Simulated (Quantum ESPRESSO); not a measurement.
# AlAs, zinc blende or diamond type, strained in the (001) plane: a series in biaxial strain in the plane, part 5 of 6

Aim: how the results for AlAs, zinc blende or diamond type, strained in the (001) plane change with biaxial strain in the plane.

Quantum ESPRESSO 7.5; plane-wave DFT, PBE, GBRV ultrasoft pseudopotentials.

So far. Step 6 (Relaxing cell and ions, -3 %):  The last row is no step: it is a fresh SCF in the final cell with a new plane-wave basis, -0 meV from the row before.

## 9. Relaxing cell and ions, 3 %

File m7.relax.in:

```
&control
  prefix = 'm7.relax'
  outdir = './out'
  pseudo_dir = './pseudo'
  nstep = 40
  forc_conv_thr = 0.001
  calculation = 'vc-relax'
/
&system
  ibrav = 0
  nat = 4
  ntyp = 2
  ecutwfc = 50
  ecutrho = 250
  occupations = 'fixed'
/
&electrons
  conv_thr = 1e-10
  mixing_beta = 0.6
  electron_maxstep = 120
/
&ions
/
&cell
  cell_dofree = 'z'
  press_conv_thr = 0.3
/
ATOMIC_SPECIES
  Al  26.9815  al_pbe_v1.uspp.F.UPF
  As  74.9216  as_pbe_v1.uspp.F.UPF
CELL_PARAMETERS angstrom
  4.17887955963000 0.00000000000000 0.00000000000000
  0.00000000000000 4.17887955963000 0.00000000000000
  0.00000000000000 0.00000000000000 5.72685275400000
ATOMIC_POSITIONS crystal
  Al  0.000000000000 0.000000000000 0.000000000000
  As  0.500000000000 0.000000000000 0.249999996600
  Al  0.500000000000 0.500000000000 0.500000000000
  As  0.000000000000 0.500000000000 0.750000003400
K_POINTS automatic
  6 6 6 0 0 0
```

Launch:

```sh
> OMP_NUM_THREADS=1 mpirun -n 4 pw.x -nk 4 -in m7.relax.in > m7.relax.out
```

What it wrote:

```text
[banner, memory and clock lines left out]
Program PWSCF v.7.5 starts
[...]
Message from routine setup:
[...]
number of electrons       =        16.00
     number of Kohn-Sham states=            8
     kinetic-energy cutoff     =      50.0000  Ry
     charge density cutoff     =     250.0000  Ry
[...]
number of k points=    40
[...]
Dense  grid:    45035 G-vectors     FFT dimensions: (  40,  40,  60)
[...]
Starting wfcs are   16 randomized atomic wfcs
[...]
estimated scf accuracy    <       0.12560916 Ry
[...]
estimated scf accuracy    <       0.01043119 Ry
[...]
estimated scf accuracy    <       0.00149254 Ry
[...]
estimated scf accuracy    <       0.00019333 Ry
[...]
estimated scf accuracy    <       0.00004860 Ry
[...]
estimated scf accuracy    <       0.00003142 Ry
[...]
estimated scf accuracy    <       0.00001074 Ry
[...]
estimated scf accuracy    <       0.00000047 Ry
[...]
estimated scf accuracy    <       0.00000367 Ry
[...]
estimated scf accuracy    <       0.00000213 Ry
[...]
estimated scf accuracy    <       0.00000016 Ry
[...]
estimated scf accuracy    <       0.00000015 Ry
[...]
estimated scf accuracy    <       0.00000003 Ry
[...]
estimated scf accuracy    <          3.4E-09 Ry
[...]
estimated scf accuracy    <          7.4E-09 Ry
[...]
estimated scf accuracy    <          5.4E-09 Ry
[...]
estimated scf accuracy    <          2.7E-10 Ry
[...]
highest occupied level (ev):     4.0917
!    total energy              =     -94.09680982 Ry
     estimated scf accuracy    <          6.4E-11 Ry
[...]
one-electron contribution =       6.53915732 Ry
     hartree contribution      =       3.51745793 Ry
     xc contribution           =     -71.58449322 Ry
     ewald contribution        =     -32.56893185 Ry
     convergence has been achieved in  18 iterations
[...]
Total force =     0.000000     Total SCF correction =     0.000002
[...]
estimated scf accuracy    <       0.00000306 Ry
[...]
estimated scf accuracy    <       0.00000038 Ry
[...]
estimated scf accuracy    <       0.00000001 Ry
[...]
estimated scf accuracy    <          8.8E-10 Ry
[...]
highest occupied level (ev):     4.1408
!    total energy              =     -94.09725615 Ry
     estimated scf accuracy    <          6.4E-11 Ry
[...]
one-electron contribution =       6.60657451 Ry
     hartree contribution      =       3.50539284 Ry
     xc contribution           =     -71.59311297 Ry
     ewald contribution        =     -32.61611052 Ry
     convergence has been achieved in   5 iterations
[...]
Total force =     0.000000     Total SCF correction =     0.000000
[...]
WARNING: bfgs curvature condition failed, Theta= 0.932
[...]
estimated scf accuracy    <       0.00000372 Ry
[...]
estimated scf accuracy    <       0.00000046 Ry
[...]
estimated scf accuracy    <       0.00000002 Ry
[...]
estimated scf accuracy    <          1.1E-09 Ry
[...]
estimated scf accuracy    <          8.6E-11 Ry
[...]
estimated scf accuracy    <          4.0E-12 Ry
[...]
highest occupied level (ev):     4.1952
!    total energy              =     -94.09766847 Ry
     estimated scf accuracy    <          4.1E-13 Ry
[...]
one-electron contribution =       6.68152322 Ry
     hartree contribution      =       3.49192913 Ry
     xc contribution           =     -71.60261840 Ry
     ewald contribution        =     -32.66850243 Ry
     convergence has been achieved in   7 iterations
[...]
Total force =     0.000000     Total SCF correction =     0.000000
[...]
estimated scf accuracy    <       0.00000837 Ry
[...]
estimated scf accuracy    <       0.00000105 Ry
[...]
estimated scf accuracy    <       0.00000004 Ry
[...]
estimated scf accuracy    <          2.9E-09 Ry
[...]
estimated scf accuracy    <          2.0E-10 Ry
[...]
estimated scf accuracy    <          1.4E-11 Ry
[...]
estimated scf accuracy    <          1.7E-12 Ry
[...]
highest occupied level (ev):     4.2774
!    total energy              =     -94.09813133 Ry
     estimated scf accuracy    <          1.3E-14 Ry
[...]
one-electron contribution =       6.79549836 Ry
     hartree contribution      =       3.47139000 Ry
     xc contribution           =     -71.61694128 Ry
     ewald contribution        =     -32.74807842 Ry
     convergence has been achieved in   8 iterations
[...]
Total force =     0.000000     Total SCF correction =     0.000000
[...]
estimated scf accuracy    <       0.00001806 Ry
[...]
estimated scf accuracy    <       0.00000249 Ry
[...]
estimated scf accuracy    <       0.00000008 Ry
[...]
estimated scf accuracy    <          7.6E-09 Ry
[...]
estimated scf accuracy    <          2.9E-10 Ry
[...]
estimated scf accuracy    <          7.3E-11 Ry
[...]
estimated scf accuracy    <          7.5E-12 Ry
[...]
estimated scf accuracy    <          1.0E-12 Ry
[...]
highest occupied level (ev):     4.4024
!    total energy              =     -94.09847198 Ry
     estimated scf accuracy    <          1.0E-13 Ry
[...]
one-electron contribution =       6.97002422 Ry
     hartree contribution      =       3.43978445 Ry
     xc contribution           =     -71.63856688 Ry
     ewald contribution        =     -32.86971377 Ry
     convergence has been achieved in   9 iterations
[...]
Total force =     0.000000     Total SCF correction =     0.000000
[...]
estimated scf accuracy    <       0.00000169 Ry
[...]
estimated scf accuracy    <       0.00000021 Ry
[...]
estimated scf accuracy    <          6.5E-09 Ry
[...]
estimated scf accuracy    <          3.8E-10 Ry
[...]
estimated scf accuracy    <          3.7E-11 Ry
[...]
estimated scf accuracy    <          1.9E-12 Ry
[...]
highest occupied level (ev):     4.4400
!    total energy              =     -94.09849071 Ry
     estimated scf accuracy    <          8.8E-14 Ry
[...]
one-electron contribution =       7.02278576 Ry
     hartree contribution      =       3.43019396 Ry
     xc contribution           =     -71.64503308 Ry
     ewald contribution        =     -32.90643736 Ry
     convergence has been achieved in   7 iterations
[...]
Total force =     0.000000     Total SCF correction =     0.000000
[...]
number of electrons       =        16.00
     number of Kohn-Sham states=            8
     kinetic-energy cutoff     =      50.0000  Ry
     charge density cutoff     =     250.0000  Ry
[...]
number of k points=    40
[...]
Dense  grid:    43689 G-vectors     FFT dimensions: (  40,  40,  54)
[...]
Starting wfcs are   16 randomized atomic wfcs
[...]
estimated scf accuracy    <       0.12904241 Ry
[...]
estimated scf accuracy    <       0.00985123 Ry
[...]
estimated scf accuracy    <       0.00127107 Ry
[...]
estimated scf accuracy    <       0.00016657 Ry
[...]
estimated scf accuracy    <       0.00005374 Ry
[...]
estimated scf accuracy    <       0.00008818 Ry
[...]
estimated scf accuracy    <       0.00000852 Ry
[...]
estimated scf accuracy    <       0.00000168 Ry
[...]
estimated scf accuracy    <       0.00000118 Ry
[...]
estimated scf accuracy    <       0.00000065 Ry
[...]
estimated scf accuracy    <       0.00000005 Ry
[...]
estimated scf accuracy    <       0.00000005 Ry
[...]
estimated scf accuracy    <       0.00000008 Ry
[...]
estimated scf accuracy    <          1.6E-09 Ry
[...]
estimated scf accuracy    <          2.5E-09 Ry
[...]
estimated scf accuracy    <          2.7E-10 Ry
[...]
estimated scf accuracy    <          3.0E-10 Ry
[...]
estimated scf accuracy    <          2.2E-10 Ry
[...]
estimated scf accuracy    <          1.6E-10 Ry
[...]
estimated scf accuracy    <          3.0E-11 Ry
[...]
estimated scf accuracy    <          1.5E-12 Ry
[...]
highest occupied level (ev):     4.4401
!    total energy              =     -94.09847855 Ry
     estimated scf accuracy    <          2.0E-13 Ry
[...]
one-electron contribution =       7.02292598 Ry
     hartree contribution      =       3.43020103 Ry
     xc contribution           =     -71.64516820 Ry
     ewald contribution        =     -32.90643736 Ry
     convergence has been achieved in  22 iterations
[...]
Total force =     0.000000     Total SCF correction =     0.000000
[...]
```

It took 63 s on 4 MPI ranks of Arm Neoverse V1, shared host; peak memory 0.42 GiB; 4.2 min of CPU time.

Step by step:

| step | energy less that of the first step (eV) | largest force (eV/Å) | volume (Å³) |
| --- | --- | --- | --- |
| 1 | 0.0000 | 0.0000 | 100.01 |
| 2 | -0.0061 | 0.0000 | 99.59 |
| 3 | -0.0117 | 0.0000 | 99.12 |
| 4 | -0.0180 | 0.0000 | 98.43 |
| 5 | -0.0226 | 0.0000 | 97.38 |
| 6 | -0.0229 | 0.0000 | 97.07 |
| 7 | -0.0227 | 0.0000 | 97.07 |

| conventional cell, symmetrised | before | after | change |
| --- | --- | --- | --- |
| a (Å) | 4.179 | 4.179 | +0.0 % |
| b (Å) | 4.179 | 4.179 | +0.0 % |
| c (Å) | 5.727 | 5.559 | -2.9 % |
| volume (Å³/atom) | 25.00 | 24.27 | -2.9 % |

The relaxed structure:

```cif
data_structure
_symmetry_space_group_name_H-M 'P 1'
_symmetry_Int_Tables_number 1
_cell_length_a 4.1789
_cell_length_b 4.1789
_cell_length_c 5.5587
_cell_angle_alpha 90.000
_cell_angle_beta 90.000
_cell_angle_gamma 90.000
_cell_volume 97.07
loop_
_atom_site_label
_atom_site_type_symbol
_atom_site_fract_x
_atom_site_fract_y
_atom_site_fract_z
_atom_site_occupancy
Al1 Al 0.00000 0.00000 0.00000 1
As2 As 0.50000 0.00000 0.25000 1
Al3 Al 0.50000 0.50000 0.50000 1
As4 As 0.00000 0.50000 0.75000 1
```

 The last row is no step: it is a fresh SCF in the final cell with a new plane-wave basis, +0 meV from the row before.

This step gave:

```
free energy                    : -1280.2750 eV
valence top, on the run's zero : 4.440 eV
```

## 10. SCF with pw.x, 3 %

File m7.scf.in:

```
&control
  prefix = 'm7.scf'
  outdir = './out'
  pseudo_dir = './pseudo'
  calculation = 'scf'
  tprnfor = .true.
/
&system
  ibrav = 0
  nat = 4
  ntyp = 2
  ecutwfc = 40
  ecutrho = 200
  occupations = 'fixed'
  nbnd = 12
/
&electrons
  conv_thr = 1e-09
  mixing_beta = 0.6
  electron_maxstep = 120
/
ATOMIC_SPECIES
  Al  26.9815  al_pbe_v1.uspp.F.UPF
  As  74.9216  as_pbe_v1.uspp.F.UPF
CELL_PARAMETERS angstrom
  4.17887956000000 0.00000000000000 0.00000000000000
  0.00000000000000 4.17887956000000 0.00000000000000
  0.00000000000000 0.00000000000000 5.55869950100000
ATOMIC_POSITIONS crystal
  Al  0.000000000000 0.000000000000 0.000000000000
  As  0.500000000000 0.000000000000 0.250000000400
  Al  0.500000000000 0.500000000000 0.500000000000
  As  0.000000000000 0.500000000000 0.749999999600
K_POINTS automatic
  6 6 6 0 0 0
```

Launch:

```sh
> OMP_NUM_THREADS=1 mpirun -n 4 pw.x -nk 4 -in m7.scf.in > m7.scf.out
```

What it wrote:

```text
[banner, memory and clock lines left out]
Program PWSCF v.7.5 starts
[...]
Message from routine setup:
[...]
number of electrons       =        16.00
     number of Kohn-Sham states=           12
     kinetic-energy cutoff     =      40.0000  Ry
     charge density cutoff     =     200.0000  Ry
[...]
number of k points=    40
[...]
Dense  grid:    31307 G-vectors     FFT dimensions: (  36,  36,  48)
[...]
Starting wfcs are   16 randomized atomic wfcs
[...]
estimated scf accuracy    <       0.12767841 Ry
[...]
estimated scf accuracy    <       0.01149001 Ry
[...]
estimated scf accuracy    <       0.00136566 Ry
[...]
estimated scf accuracy    <       0.00008907 Ry
[...]
estimated scf accuracy    <       0.00000862 Ry
[...]
estimated scf accuracy    <       0.00000017 Ry
[...]
estimated scf accuracy    <       0.00000007 Ry
[...]
estimated scf accuracy    <       0.00000005 Ry
[...]
highest occupied, lowest unoccupied level (ev):     4.4402    5.6325
!    total energy              =     -94.09840657 Ry
     estimated scf accuracy    <          5.1E-10 Ry
[...]
one-electron contribution =       7.02383772 Ry
     hartree contribution      =       3.43022867 Ry
     xc contribution           =     -71.64603560 Ry
     ewald contribution        =     -32.90643736 Ry
     convergence has been achieved in   9 iterations
[...]
Total force =     0.000004     Total SCF correction =     0.000009
[...]
```

Wall time 6.3 s (4 MPI ranks); peak memory 0.34 GiB.

Numbers from this step:

* free energy: -1280.2740 eV
* conduction bottom, on the run's zero: 5.633 eV
* gap by band count: 1.192 eV

## 11. Complex bands with pwcond.x, 3 %

File m7.cbs.in:

```
&inputcond
  outdir = './out'
  prefixl = 'm7.scf'
  band_file = 'm7.cbs'
  ikind = 0
  ewind = 4.0
  epsproj = 1e-05
  nz1 = 7
  energy0 = 3.5
  denergy = -0.1
/
3
  0.00000000 0.00000000 1.00000000
  0.50000000 0.00000000 1.00000000
  0.50000000 0.50000000 1.00000000
46
```

Launch:

```sh
> OMP_NUM_THREADS=1 mpirun -n 4 pwcond.x -in m7.cbs.in > m7.cbs.out
```

What it wrote:

```text
[banner, memory and clock lines left out]
Program PWCOND v.7.5 starts
[citation notice left out]

[...]
./out/m7.scf.save/

     IMPORTANT: XC functional enforced from input :
     Exchange-correlation= PBE
                           (   1   4   3   4   0   0   0)
     Any further DFT definition will be discarded
     Please, verify this is what you really want

     Reading collected, re-writing distributed wavefunctions

===== INPUT FILE containing the left lead =====

     GEOMETRY:

     lattice parameter (alat)  =       7.8969  a.u.
[...]
0.2152687  -0.0000000   3.4000000
  -0.3356767   0.0000000   3.4000000
  -0.4887220   0.0000000   3.4000000
[... further energies and points left out ...]
---  E-Ef =   -0.9000000  k =    0.5000000   0.5000000
---  ie =         45  ik =          3
 Nchannels of the left tip =            0
 Right moving states:
   k1(2pi/a)   k2(2pi/a)   E-Ef (eV)
 Left moving states:
   k1(2pi/a)   k2(2pi/a)   E-Ef (eV)

---  E-Ef =   -1.0000000  k =    0.5000000   0.5000000
---  ie =         46  ik =          3
 Nchannels of the left tip =            0
 Right moving states:
   k1(2pi/a)   k2(2pi/a)   E-Ef (eV)
 Left moving states:
   k1(2pi/a)   k2(2pi/a)   E-Ef (eV)

[...]
```

Run time: 2.9 min. Hardware: 4 MPI ranks; peak memory 0.29 GiB.

K across = (0, 0) in the cell's reciprocal vectors; values within 0.0025 1/Å of each other count once, columns are sorted by size at each energy, a dash where no further value was kept. Table of Im kz of the slowest decaying states by energy, zero at the highest filled level of the SCF mesh:

| energy (eV) | decay 1 (Å⁻¹) | decay 2 (Å⁻¹) | decay 3 (Å⁻¹) |
| --- | --- | --- | --- |
| -1.00 | 0.62 | 0.784 | 1.52 |
| -0.80 | 0.599 | 0.746 | 1.51 |
| -0.70 | 0.589 | 0.726 | 1.50 |
| -0.50 | 0.568 | 0.685 | 1.48 |
| -0.40 | 0.557 | 0.662 | 1.47 |
| -0.20 | 0.092 | 0.537 | 0.614 |
| -0.10 | 0.143 | 0.528 | 0.587 |
| 0.00 | 0.009 | 0.177 | 0.522 |
| 0.10 | 0.047 | 0.204 | 0.519 |
| 0.20 | 0.063 | 0.226 | 0.499 |
| 0.40 | 0.08 | 0.259 | 0.455 |
| 0.60 | 0.086 | 0.284 | 0.406 |
| 0.70 | 0.086 | 0.294 | 0.379 |
| 0.90 | 0.079 | 0.31 | 0.315 |
| 1.00 | 0.072 | 0.276 | 0.316 |
| 1.20 | 0.046 | 0.255 | 0.325 |
| 1.30 | 0.004 | 0.234 | 0.329 |
| 1.50 | 0.174 | 0.333 | 1.30 |
| 1.60 | 0.131 | 0.334 | 1.29 |
| 1.80 | 0.334 | 1.27 | 1.33 |
| 1.90 | 0.333 | 1.26 | 1.32 |
| 2.10 | 0.329 | 1.25 | 1.30 |
| 2.30 | 0.322 | 1.23 | 1.27 |
| 2.40 | 0.318 | 1.22 | 1.26 |
| 2.60 | 0.307 | 1.20 | 1.24 |
| 2.70 | 0.3 | 1.19 | 1.23 |
| 2.90 | 0.285 | 1.17 | 1.21 |
| 3.00 | 0.027 | 0.275 | 1.16 |
| 3.20 | 0.017 | 0.254 | 1.14 |
| 3.30 | 0.241 | 1.13 | 1.16 |
| 3.50 | 0.21 | 1.11 | 1.14 |

(Continued in part 6 of 6.)

[Logs are printed without paths, hosts, clocks, repeated set-up lines and the standing remarks that a program may print on its own settings, such as how far it seeks lower states.]

[Hosts, paths, dates, database ids (printed as entryN), source tags and the programs' standing remarks are cut or masked in the printed files.]

[Maps of the electrostatic potential energy from the unnamed code leave out the sawtooth potential of an applied field or a dipole correction, so their vacuum need not be flat; planar profiles and work functions include it.]
